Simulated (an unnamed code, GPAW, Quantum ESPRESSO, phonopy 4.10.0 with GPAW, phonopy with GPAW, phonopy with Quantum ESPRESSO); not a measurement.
# K3SI (Pm-3m): converging finite-displacement phonons, part 2 of 2

Aim: how the phonons of K3SI (Pm-3m) from displaced cells move with one setting.

Quantum ESPRESSO 7.5; DFT LDA, plane waves, GBRV ultrasoft pseudopotentials (first level; the others are named where they enter).

So far, highest optical zone-centre mode (no LO-TO term) (cm⁻¹): step 5 (force constants by phonopy, Quantum ESPRESSO LDA (own cell)) 260; step 7 (force constants by phonopy, k mesh 5×5×5, LDA, phonopy 4.10.0 with GPAW) 259; step 10 (force constants by phonopy, k mesh 1×1×1, LDA, phonopy 4.10.0 with GPAW) 225; step 13 (force constants by phonopy, k mesh 2×2×2, LDA, phonopy 4.10.0 with GPAW) 257; step 16 (force constants by phonopy, k mesh 3×3×3, LDA, phonopy 4.10.0 with GPAW) 259.

The structure was built from a prototype and need not be the compound's stable phase.

### Step 17. Side by side: Quantum ESPRESSO LDA GBRV ultrasoft 40 (own cell) and GPAW LDA 600, k 3x3x3

Numbers from this step:

* root-mean-square difference: 0.55 cm⁻¹
* largest difference: 0.84 cm⁻¹

Mode numbers are those of the first run; the acoustic modes at Γ are left out. Frequencies side by side, by row:

```tsv
q (reciprocal lattice)	mode	Quantum ESPRESSO LDA GBRV ultrasoft 40 (own cell) (cm⁻¹)	GPAW LDA 600, k 3x3x3 (cm⁻¹)
0 0 0	1	-33.96	-34.8
0 0 0	2	-33.96	-34.8
0 0 0	3	-33.96	-34.8
0 0 0	4	-28.82	-29.27
0 0 0	5	-28.82	-29.27
0 0 0	6	-28.82	-29.27
0 0 0	10	79.5	79.41
0 0 0	11	79.5	79.41
0 0 0	12	79.5	79.41
0 0 0	13	259.6	259
0 0 0	14	259.6	259
0 0 0	15	259.6	259
```

The largest difference on the solved modes is 0.84 cm⁻¹, 0.32 % of the first level's highest frequency.

### Step 18. Forces on displaced atoms, k mesh 4×4×4

The input, forces.py:

```python
import os
import numpy as np
from ase.io import read, write
from gpaw import GPAW, PW, FermiDirac
from glob import glob
from ase.parallel import parprint, world

def calculator(label):
    return GPAW(mode=PW(600), xc='LDA', kpts={'size': (4, 4, 4), 'gamma': True}, occupations=FermiDirac(0.01),
                convergence={'forces': 1e-4, 'density': 1e-7}, maxiter=200, txt=label + '.txt')

forces = []
for name in sorted(glob('POSCAR-*')):
    atoms = read(name, format='vasp')
    atoms.calc = calculator(name.replace('POSCAR', 'disp'))
    forces.append(atoms.get_forces())
    parprint(name, 'energy', round(atoms.get_potential_energy(), 6), 'eV  largest force', round(float(abs(forces[-1]).max()), 5), 'eV/A', flush=True)
if world.rank == 0:
    np.save('forces.npy', np.array(forces))
```

The input, POSCAR:

```
I  S  K 
 1.0000000000000000
     5.8014826999999967    0.0000000000000000    0.0000000000000000
     0.0000000000000000    5.8014826999999967    0.0000000000000000
     0.0000000000000000    0.0000000000000000    5.8014826999999967
 I   S   K  
   1   1   3
Direct
  0.0000000000000000  0.0000000000000000  0.0000000000000000
  0.5000000000000000  0.5000000000000000  0.5000000000000000
  0.5000000000000000  0.5000000000000000  0.0000000000000000
  0.5000000000000000  0.0000000000000000  0.5000000000000000
  0.0000000000000000  0.5000000000000000  0.5000000000000000
```

The input, displace.py:

```python
import phonopy
from phonopy.interface.calculator import read_crystal_structure, write_supercells_with_displacements

cell, info = read_crystal_structure('POSCAR', interface_mode='vasp')
ph = phonopy.Phonopy(cell, supercell_matrix=[1, 1, 1], primitive_matrix='P')
ph.generate_displacements(distance=0.02)
write_supercells_with_displacements('vasp', ph.supercell, ph.supercells_with_displacements)
ph.save('phonopy_disp.yaml')
print(len(ph.supercells_with_displacements), 'displaced supercells of', len(ph.supercell), 'atoms')
```

On the command line:

```console
> python displace.py
> mpirun -n 4 gpaw python forces.py
```

The largest force components lie between 0.0062 and 0.085 eV/Å.

### Step 19. From forces to phonons, k mesh 4×4×4

The input, phonons.py:

```python
import numpy as np
import phonopy

ph = phonopy.load('phonopy_disp.yaml', produce_fc=False, is_nac=False)
f = np.load('forces.npy')
ph.forces = f - f.mean(axis=1, keepdims=True)
ph.produce_force_constants()
ph.symmetrize_force_constants()
ph.run_qpoints([[0, 0, 0]])
print('THz', np.round(ph.qpoints.frequencies[0], 3))
ph.set_irreps([0, 0, 0], degeneracy_tolerance=0.05)
ph.show_irreps()
```

On the command line:

```console
> python phonons.py
```

The highest optical mode goes from 259.6 cm⁻¹ in the first run to 259.3 cm⁻¹ in the same cell.

### Step 20. Side by side: Quantum ESPRESSO LDA GBRV ultrasoft 40 (own cell) and GPAW LDA 600, k 4x4x4

Worked out from the results:

- root-mean-square difference: 0.75 cm⁻¹
- largest difference: 1.14 cm⁻¹

Mode numbers are those of the first run; the acoustic modes at Γ are left out. Frequencies side by side, by row:

```tsv
q (reciprocal lattice)	mode	Quantum ESPRESSO LDA GBRV ultrasoft 40 (own cell) (cm⁻¹)	GPAW LDA 600, k 4x4x4 (cm⁻¹)
0 0 0	1	-33.96	-34.28
0 0 0	2	-33.96	-34.28
0 0 0	3	-33.96	-34.28
0 0 0	4	-28.82	-27.68
0 0 0	5	-28.82	-27.68
0 0 0	6	-28.82	-27.68
0 0 0	10	79.5	80.37
0 0 0	11	79.5	80.37
0 0 0	12	79.5	80.37
0 0 0	13	259.6	259.3
0 0 0	14	259.6	259.3
0 0 0	15	259.6	259.3
```

The largest difference on the solved modes is 1.14 cm⁻¹, 0.44 % of the first level's highest frequency.

### Step 21. All levels side by side

Results are set side by side.

Optical modes at the zone centre, no LO-TO term. Levels:

```tsv
level	volume (Å³/atom)	highest (cm⁻¹)	median (cm⁻¹)	lowest optical (cm⁻¹)	imaginary modes
Quantum ESPRESSO LDA GBRV ultrasoft 40 (own cell)	39.05	259.6	25.3	-34	6
GPAW LDA 600, k 5x5x5	39.05	259.3	26.5	-34.2	6
GPAW LDA 600, k 1x1x1	39.05	224.8	-103.3	-201.6	9
GPAW LDA 600, k 2x2x2	39.05	256.5	13.4	-42.6	6
GPAW LDA 600, k 3x3x3	39.05	259	25.1	-34.8	6
GPAW LDA 600, k 4x4x4	39.05	259.3	26.3	-34.3	6
```

The highest mode spans 224.8 to 259.6 cm⁻¹ over the rows.

### Step 22. What came out

| Quantity | Value |
| --- | --- |
| space group after relaxation | Pm-3m |
| highest and lowest optical mode, Quantum ESPRESSO LDA GBRV ultrasoft 40 (own cell) | 260 and -34 cm⁻¹ |
| highest and lowest optical mode, GPAW LDA 600, k 5x5x5 | 259 and -34 cm⁻¹ |
| highest and lowest optical mode, GPAW LDA 600, k 1x1x1 | 225 and -202 cm⁻¹ |
| highest and lowest optical mode, GPAW LDA 600, k 2x2x2 | 256 and -43 cm⁻¹ |
| highest and lowest optical mode, GPAW LDA 600, k 3x3x3 | 259 and -35 cm⁻¹ |
| highest and lowest optical mode, GPAW LDA 600, k 4x4x4 | 259 and -34 cm⁻¹ |
| highest optical zone-centre mode (no LO-TO term) (first level) | 259.6 cm⁻¹ |

In words: Beside k 5x5x5, k 3x3x3 and k 4x4x4 hold all modes within the tolerance of 3 cm⁻¹, while k 1x1x1 moves one by 167.4 cm⁻¹. Against the plane-wave reference k 5x5x5 misses by 0.33 % of its highest frequency (root mean square), an offset that the series doesn't resolve (program, basis, potentials); k 3x3x3 comes nearer, at 0.21 %. With Quantum ESPRESSO LDA the optical modes of K3SI at the zone centre run from 34i to 260 cm⁻¹, so the structure is a saddle point at this level. Without the LO-TO term the highest polar mode is the transverse one. Every level has imaginary modes at the zone centre, so this structure is a saddle point. All members share one cell. These are harmonic frequencies at zero temperature: anharmonic shifts and linewidths and thermal expansion are left out. Spin-orbit coupling is left out, which can matter for the heavy elements here. The unnamed code's run uses PAW files made for PBE under another functional. The structure is a hypothetical one, built on a prototype.

[Host names and launcher messages were left out of these logs when they were recorded.]

[Logs are printed without paths, hosts, clocks, repeated set-up lines and the standing remarks that a program may print on its own settings, such as how far it seeks lower states.]

[Hosts, paths, dates, database ids (printed as entryN), source tags and the programs' standing remarks are cut or masked in the printed files.]
